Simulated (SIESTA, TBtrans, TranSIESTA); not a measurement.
# 2 layers of 2H-WTe2 between Y(111) leads, the lead typed as fcc: electron transport, part 5 of 5

Aim: how much does the transmission of 2 layers of 2H-WTe2 between Y(111) leads, the lead typed as fcc hang on the level of theory, and what does each level cost? The current runs along the third cell vector; the first and last atoms are layers of the leads.

SIESTA 5.4.2, TranSIESTA 5.4.2 and TBtrans 5.4.2; PBE, numerical atomic orbitals (DZP), PseudoDojo norm-conserving files converted to PSML; other levels are named step by step (the session's first sound run).

So far, transmission at the Fermi level: step 4 (transmission at zero bias, case PBE, DZP) 0.270; step 6 (case periodic cell) 0.270; step 8 (case basis SZ) 0.240; step 10 (case basis DZ) 0.263; step 12 (case basis SZP) 0.261.

## Step 15: Self-consistent junction, 0 V, case mesh cutoff 20 Ry

This step: PBE, numerical atomic orbitals (DZP), PseudoDojo norm-conserving files converted to PSML; open system by non-equilibrium Green functions (TranSIESTA 5.4.2).

System of this step: 2 layers of 2H-WTe2 between Y(111) leads, the lead typed as fcc. The cell holds 19 atoms: 13 Y, 4 Te and 2 W. Cell: a = 3.578 Å, b = 3.578 Å, c = 50.197 Å, α = 90.0°, β = 90.0°, γ = 60.0°. Regions: left electrode layer, 3 atoms (3 Y); scattering region, 13 atoms (7 Y, 4 Te and 2 W); right electrode layer, 3 atoms (3 Y). The structure's axis is c.

Changed here: mesh cutoff 20 Ry. The electrode was run again at this level first.

Input file DEV.fdf:

```
SystemLabel DEV
NumberOfAtoms 19
NumberOfSpecies 3
%block ChemicalSpeciesLabel
  1 39 Y
  2 52 Te
  3 74 W
%endblock ChemicalSpeciesLabel
LatticeConstant 1.0 Ang
%block LatticeVectors
  3.577960 0.000000 0.000000
  1.788980 3.098605 0.000000
  0.000000 0.000000 50.196708
%endblock LatticeVectors
AtomicCoordinatesFormat Ang
%block AtomicCoordinatesAndAtomicSpecies
  0.000000 0.000000 1.460696 1
  1.788980 1.032868 4.382089 1
  3.577960 2.065736 7.303481 1
  0.000000 0.000000 10.224873 1
  1.788980 1.032868 13.146266 1
  3.577960 2.065736 16.067658 1
  0.000000 0.000000 18.367658 2
  1.788980 1.032868 20.177658 3
  0.000000 0.000000 21.987658 2
  1.788980 1.032868 25.287658 2
  0.000000 0.000000 27.097658 3
  1.788980 1.032868 28.907658 2
  3.577960 2.065736 31.207658 1
  0.000000 0.000000 34.129050 1
  1.788980 1.032868 37.050443 1
  3.577960 2.065736 39.971835 1
  0.000000 0.000000 42.893227 1
  1.788980 1.032868 45.814620 1
  3.577960 2.065736 48.736012 1
%endblock AtomicCoordinatesAndAtomicSpecies
XC.Functional GGA
XC.Authors PBE
PAO.BasisSize DZP
PAO.EnergyShift 0.01 Ry
PAO.SplitNorm 0.15
Mesh.Cutoff 20 Ry
ElectronicTemperature 300 K
Spin non-polarized
MaxSCFIterations 100
SCF.MustConverge true
SCF.DM.Tolerance 0.002
SCF.H.Tolerance 0.03 eV
TS.SCF.DM.Tolerance 0.0001
TS.SCF.H.Tolerance 2.205e-04 Ry
SCF.Mixer.Method Pulay
SCF.Mixer.Weight 0.05
SCF.Mixer.History 10
WriteMullikenPop 1
%block kgrid.MonkhorstPack
  8 0 0 0.0
  0 8 0 0.0
  0 0 2 0.0
%endblock kgrid.MonkhorstPack
%block TS.Elecs
  Left
  Right
%endblock TS.Elecs
%block TS.Elec.Left
  HS ELEC.TSHS
  DM-init bulk
  chemical-potential Left
  semi-inf-direction -A3
  electrode-position 1
  bulk true
  Eta 0.0001 eV
  Out-of-core true
  tbt.Out-of-core false
%endblock TS.Elec.Left
%block TS.Elec.Right
  HS ELEC.TSHS
  DM-init bulk
  chemical-potential Right
  semi-inf-direction +A3
  electrode-position end -1
  bulk true
  Eta 0.0001 eV
  Out-of-core true
  tbt.Out-of-core false
%endblock TS.Elec.Right
%block TS.ChemPots
  Left
  Right
%endblock TS.ChemPots
%block TS.ChemPot.Left
  mu V/2
  contour.eq
    begin
      C-Left
      T-Left
    end
%endblock TS.ChemPot.Left
%block TS.Contour.C-Left
  part circle
  from -100.0 eV + V/2 to -10 kT + V/2
  points 40
  method g-legendre
%endblock TS.Contour.C-Left
%block TS.Contour.T-Left
  part tail
  from prev to inf
  points 10
  method g-fermi
%endblock TS.Contour.T-Left
%block TS.ChemPot.Right
  mu -V/2
  contour.eq
    begin
      C-Right
      T-Right
    end
%endblock TS.ChemPot.Right
%block TS.Contour.C-Right
  part circle
  from -100.0 eV - V/2 to -10 kT - V/2
  points 40
  method g-legendre
%endblock TS.Contour.C-Right
%block TS.Contour.T-Right
  part tail
  from prev to inf
  points 10
  method g-fermi
%endblock TS.Contour.T-Right
TS.Elecs.Neglect.Principal true
TS.Contours.Eq.Pole 2.5 eV
%block TS.Contours.nEq
  neq
%endblock TS.Contours.nEq
%block TS.Contour.nEq.neq
  part line
  from -|V|/2 - 5 kT to |V|/2 + 5 kT
  delta 0.02 eV
  method mid-rule
%endblock TS.Contour.nEq.neq
Diag.ParallelOverK true
SaveElectrostaticPotential true
DM.UseSaveDM true
SolutionMethod transiesta
TS.Voltage 0 eV
TS.SCF.dQ.Converge false
TS.Contours.nEq.Eta 0.005 eV
```

Command:

```bash
$ OMP_NUM_THREADS=1 mpirun -n 2 siesta DEV.fdf > dzp.v0.scf0.out
```

Log:

```text
[set-up: chosen lines alone; mixer, timer, moment and ruler lines and repeats of a warning are left out throughout]
                           *  WELCOME TO SIESTA  *
reinit: Reading from file DEV.fdf
reinit: System Label: DEV
Semicore shell(s) with  8 electrons included in the valence for Y
Semicore shell(s) with 10 electrons included in the valence for Te
Semicore shell(s) with  8 electrons included in the valence for W
# WARNING: This information might be incomplete!
siesta: System type = bulk
initatomlists: Number of atoms, orbitals, and projectors:     19   357   370
redata: Spin configuration                          = none
redata: Mesh Cutoff                                 =    20.0000 Ry
redata: Max. number of SCF Iter                     =      100
Total number of electrons:   235.000000
siesta: k-grid: Number of k-points = 77
Electrode: Left has very few k-points in the semi-infinite direction, at least 20 is recommended.
ts: Voltage                                         =    0.0000 Volts
ts: Electronic temperature                          =  300.000000 K
ts: Solution method                                 =    BTD
ts:           >> Electrodes <<
ts: >> Left
ts:   Semi-infinite direction for electrode         = negative wrt. E3
ts:   Chemical shift                                =    0.000000 eV
ts:   Electronic temperature                        =  300.000000 K
ts:   Bulk H, S in electrode region                 =    T
ts: >> Right
ts:   Semi-infinite direction for electrode         = positive wrt. E3
ts:   Chemical shift                                =    0.000000 eV
ts:   Electronic temperature                        =  300.000000 K
ts:   Bulk H, S in electrode region                 =    T
ts:            >> Residual contour <<
ts:    Number of poles                              =   16
ts:          >> Equilibrium contour <<
 Left principal cell is perfect!
 Right principal cell is perfect!
Attempting to read DM, EDM from TSDE file... Failed...
Attempting to read DM from file... Failed...
transiesta: Initialization run using siesta
InitMesh: MESH = 10 x 10 x 144 = 14400
InitMesh: Mesh cutoff (required, used) =    20.000    22.745 Ry
[...]
iscf     Eharris(eV)        E_KS(eV)     FreeEng(eV)     dDmax    Ef(eV) dHmax(eV)
   scf:    1   -26308.929338   -28770.888411   -28770.936917  1.715366 -3.912704671.902635
   scf:    2   112218.885026    12710.285246    12710.265041  3.699109-22.202118**********
   scf:    3   -42304.656870   -27406.724876   -27406.791399  3.195796 -5.117258**********
   scf:    4   -24864.592646   -26247.403048   -26247.451934  0.273549 -5.569220**********
   scf:    5   -22393.183439   -24508.592854   -24508.645926  0.239782 -5.970301**********
   scf:    6   -29741.709701   -29986.441999   -29986.491079  0.903814 -4.390858 46.705573
   scf:    7   -26412.225289   -28783.297675   -28783.336583  0.287607 -3.631175658.946861
   scf:    8   -28645.504336   -28714.894100   -28714.935732  0.012253 -3.603625677.211465
   scf:    9   -29339.948526   -29040.200282   -29040.233426  0.073236 -3.761348591.413263
   scf:   10   -30304.553918   -29882.703709   -29882.746784  0.195079 -4.251458216.850752
   scf:   11   -29999.187070   -29992.865324   -29992.912115  0.121373 -4.502407 42.372081
   scf:   12   -29992.696709   -29993.093202   -29993.139919  0.012138 -4.539850 29.852914
[... 54 further cycles ...]
ts-scf:   33   -32580.142925   -32580.142432   -32580.142432  0.000123 -4.989626  0.037865
ts-q:         D        E1        C1        E2        C2         dQ
ts-q:   168.069    32.313     0.779    32.313     0.691 -0.147E+00
ts-scf:   34   -32580.143840   -32580.143119   -32580.143119  0.000024 -4.989626  0.039000
ts-q:   168.070    32.313     0.779    32.313     0.691 -0.147E+00
ts-scf:   35   -32580.148786   -32580.145945   -32580.145945  0.000169 -4.989626  0.043291
ts-q:   168.069    32.313     0.779    32.313     0.691 -0.147E+00
ts-scf:   36   -32580.144625   -32580.145290   -32580.145290  0.000028 -4.989626  0.042488
ts-q:   168.069    32.313     0.779    32.313     0.691 -0.147E+00
ts-scf:   37   -32580.144578   -32580.144912   -32580.144912  0.000090 -4.989626  0.036647
ts-q:   168.069    32.313     0.779    32.313     0.692 -0.147E+00
ts-scf:   38   -32580.123284   -32580.134337   -32580.134337  0.000329 -4.989626  0.019814
ts-q:   168.069    32.313     0.779    32.313     0.692 -0.148E+00
ts-scf:   39   -32580.127059   -32580.130877   -32580.130877  0.000189 -4.989626  0.020534
ts-q:   168.069    32.313     0.778    32.313     0.692 -0.148E+00
ts-scf:   40   -32580.135346   -32580.133141   -32580.133141  0.000139 -4.989626  0.017726
ts-q:   168.070    32.313     0.778    32.313     0.692 -0.148E+00
ts-scf:   41   -32580.152220   -32580.142600   -32580.142600  0.000331 -4.989626  0.014152
ts-q:   168.070    32.313     0.778    32.313     0.692 -0.148E+00
ts-scf:   42   -32580.149574   -32580.146054   -32580.146054  0.000123 -4.989626  0.007727
ts-q:   168.069    32.313     0.778    32.313     0.692 -0.147E+00
ts-scf:   43   -32580.147667   -32580.146769   -32580.146769  0.000092 -4.989626  0.003322
ts-q:   168.069    32.313     0.778    32.313     0.692 -0.147E+00
ts-scf:   44   -32580.138481   -32580.142642   -32580.142642  0.000088 -4.989626  0.002092
SCF Convergence by DM+H criterion
max |DM_out - DM_in|         :     0.0000880584
max |H_out - H_in|      (eV) :     0.0020917037
     Q(TS) - Q(dev)          :    -0.1474258925
SCF cycle converged after 44 iterations
[...]
siesta: E_KS(eV) =           -30004.6500
[...]
Max   88.227912    constrained
[...]
Max   88.227912    constrained
[...]
transiesta: Charge distribution, target =    235.00000
Total charge                  [Q]  :    234.85257
Device                        [D]  :    168.06938
Left                          [E1] :    32.31290
Left                 / device [C1] :     0.77840
Right                         [E2] :    32.31290
Right                / device [C2] :     0.69189
Other                         [O]  :      0.68710
Excess charge                [dQ]  : -1.47426E-01
[...]
siesta: Final energy (eV):
siesta:  Band Struct. =   -6658.093617
siesta:       Kinetic =   11346.408723
siesta:       Hartree =   42844.571991
siesta:         Edftu =       0.000000
siesta:       Eso     =       0.000000
siesta:    Ext. field =       0.000000
siesta:         Exch. =   -5992.177751
siesta:         Corr. =    -434.714708
siesta:     Bulk bias =       0.000000
siesta:   Exch.-corr. =   -6426.892460
siesta:  Ion-electron =  -98932.627293
siesta:       Ion-ion =   21163.889069
siesta:       Ekinion =       0.000000
siesta: D3 dispersion =       0.000000
siesta:         Total =  -30004.649969
ts:         E-dN  =       0.000000
ts:     Band Stru =   -5003.930624
ts:       Kinetic =    9455.401740
ts:      Ion-elec =  -99617.112983
ts:         Total =  -32580.142642
siesta:         Fermi =      -4.989626
siesta: Atomic forces (eV/Ang):
siesta:      1    0.000176    0.000100   -8.531829
siesta:      2   -0.017526   -0.010186    3.685232
siesta:      3    0.007176    0.004197    3.387988
siesta:      4    0.000741    0.000413   -2.832228
siesta:      5   -0.011367   -0.006563    3.293022
siesta:      6    0.006148    0.003550   -5.145289
siesta:      7    0.018383    0.010614   82.319710
siesta:      8    0.109377    0.063120   34.292850
siesta:      9    0.012286    0.007090  -88.227912
siesta:     10    1.273832    0.734971  -39.858954
siesta:     11   -0.011319   -0.006548   20.269811
siesta:     12    1.140214    0.657652   67.442163
siesta:     13    0.012609    0.007290    1.998083
siesta:     14    0.000562    0.000323    2.852629
siesta:     15   -0.009842   -0.005682   -3.193841
siesta:     16    0.010184    0.005889    2.660742
siesta:     17    0.000541    0.000337   -3.124615
siesta:     18   -0.017237   -0.010026   -3.999571
siesta:     19    0.010358    0.006049    8.660687
siesta: ----------------------------------------
siesta:    Tot    2.535296    1.462591   75.948678
[...]
WARNING: BASIS_ENTHALPY and BASIS_HARRIS_ENTHALPY files are deprecated. They will be removed in future releases.
[...]
Mulliken Atomic Populations:
Atom #   charge [q] valence [e]  Species
     1    -0.054869   11.054869  Y
     2     0.027184   10.972816  Y
     3    -0.017964   11.017964  Y
     4    -0.016384   11.016384  Y
     5     0.038276   10.961724  Y
     6     0.059808   10.940192  Y
     7    -0.260067   16.260067  Te
     8     0.371654   13.628346  W
     9    -0.108979   16.108979  Te
    10    -0.093742   16.093742  Te
    11     0.234347   13.765653  W
    12    -0.079649   16.079649  Te
    13     0.033918   10.966082  Y
    14    -0.029577   11.029577  Y
    15     0.012810   10.987190  Y
    16     0.033056   10.966944  Y
    17    -0.057100   11.057100  Y
    18     0.027270   10.972730  Y
    19     0.027434   10.972566  Y
--------------------
 Total     0.147426
[...]
Job completed
Job completed
```

Wall time 9 min (2 MPI ranks of Arm Neoverse V1, shared host); peak memory 0.48 GiB.

The run finished; it serves as a test, and its numbers are not taken as the result.

The two runs compared:

| quantity | this run | sound run | difference |
| --- | --- | --- | --- |
| excess charge of the open region (e) | -0.147 | -4.510e-4 | -0.147 |

One result that differs is the excess charge of the open region, -0.147 e against -4.5e-4 e.

## Step 16: Transmission at zero bias, case mesh cutoff 20 Ry

This step: PBE, numerical atomic orbitals (DZP), PseudoDojo norm-conserving files converted to PSML; open system by non-equilibrium Green functions (TBtrans 5.4.2).

Input file TBT.fdf:

```
TS.Voltage 0 eV
%block TBT.k
  14 0 0 0.0
  0 14 0 0.0
  0 0 1 0.0
%endblock TBT.k
%block TBT.Contour.line
  from -1.02 eV to 1.02 eV
  delta 0.04 eV
  method mid-rule
%endblock TBT.Contour.line
TBT.T.Bulk true
TBT.DOS.Gf true
TBT.T.Eig 0
TBT.Elecs.Eta 0.0001 eV
%include DEV.fdf
```

Command:

```bash
$ OMP_NUM_THREADS=1 mpirun -n 2 tbtrans TBT.fdf > dzp.v0.tbt0.out
```

Log:

```text
[set-up: chosen lines alone; mixer, timer, moment and ruler lines and repeats of a warning are left out throughout]
                           *  WELCOME TO TBtrans  *
reinit: Reading from file TBT.fdf
reinit: System Label: DEV
tbt: Number of transport k-points = 100
tbt: Electronic temperature (reference)             =  300.0000 K
tbt: No applied bias
tbt:           >> Electrodes <<
tbt: >> Left
tbt:   Chemical shift                               =    0.000000 eV
tbt:   Electronic temperature                       =  300.000000 K
tbt:   Electrode self-energy imaginary Eta          =  0.1000E-03 eV
tbt: >> Right
tbt:   Chemical shift                               =    0.000000 eV
tbt:   Electronic temperature                       =  300.000000 K
tbt:   Electrode self-energy imaginary Eta          =  0.1000E-03 eV
ts:              >> TBtrans contour <<
 Left principal cell is perfect!
 Right principal cell is perfect!
Region (13): [A]-device
  [ 4 -- 16 ]
  [ 1 -- 3 ]
  [ 4 -- 5 ]
  [ 17 -- 19 ]
  [ 15 -- 16 ]
Region (6): [TRI] device region
tbt: [memory] sum of electrode and sparse: 7.033 MB
tbt: Estimated file size of DEV.TBT.nc: 7.012 MB
[...]
Currents (ensure entire Fermi function window):
Left -> Right, V [V] / I [A]:  0.00000     V /  0.00000     A
Left -> Right, V [V] / P [W]:  0.00000     V /  0.00000     W
```

It took 63 s on 2 MPI ranks; peak memory 0.2 GiB.

The run finished; it serves as a test, and its numbers are not taken as the result.

Side by side:

| quantity | this run | sound run | difference |
| --- | --- | --- | --- |
| transmission at the Fermi level | 0.19789 | 0.27046 | -0.0726 |
| open channels of the lead | 0.82188 | 1.0548 | -0.233 |
| conductance (G₀) | 0.16669 | 0.26040 | -0.0937 |
| conductance per area (S/m²) | 1.165e14 | 1.820e14 | -6.5e13 |

The two runs differ clearly in the conductance: 0.167 G₀ against 0.260 G₀.

## Step 17: What came out

```yaml
conductance_pbe_dzp: 0.260 G₀
conductance_periodic_cell: 0.261 G₀
conductance_basis_sz: 0.210 G₀
conductance_basis_dz: 0.243 G₀
conductance_basis_szp: 0.255 G₀
```

The conductance is 0.260 G0 by PBE, DZP and spans 0.210 (basis SZ) to 0.261 G0 (periodic cell) over the 5 levels of the ladder counted here; side tests aren't counted. So the choice matters moderately. In the case PBE, DZP the junction passes 25 % of what the lead's channels allow. Among rungs that give a conductance the cost spans 4.2 to 23 core-minutes on shared hosts, where costs within about 30 % count as alike and the number of cycles enters too; among the ladder's rungs the cheapest within 10 % of the conductance by PBE, DZP is basis SZP or basis DZ, a match at the Fermi level that need not hold over the whole curve. The geometry stands as built, unrelaxed; at zero bias the first case bears forces up to 1.6 eV/Å on atoms away from the electrode layers. In the case basis DZ T(E) doesn't run one way near the Fermi level; it lies from 0.13 to 0.33 within 0.08 eV. The transverse mesh and the energy step were not refined, so the conductance is not shown to be converged. TranSIESTA warns that the electrodes have fewer than the 20 k-points along the current that it recommends. The lead is a hypothetical phase: fcc is not the stable structure of Y; it was chosen to match the sheet's lattice. The spacings between layers are typed values. The film is strained to the lead's lattice, with one termination and registry. Spin-orbit coupling is left out. Of the session's 19 records, 4 are not shown: repeated electrode runs and relaxations, cycles of the same form as earlier ones, some side tests of settings, or summaries that rest on unsound runs.

[Logs are printed without paths, hosts, clocks, repeated set-up lines and the standing remarks that a program may print on its own settings, such as how far it seeks lower states.]

[Hosts, paths, dates, database ids (printed as entryN), source tags and the programs' standing remarks are cut or masked in the printed files.]

[The hand estimate by Mott's formula is printed only where it lies within 25 % of the full integral.]
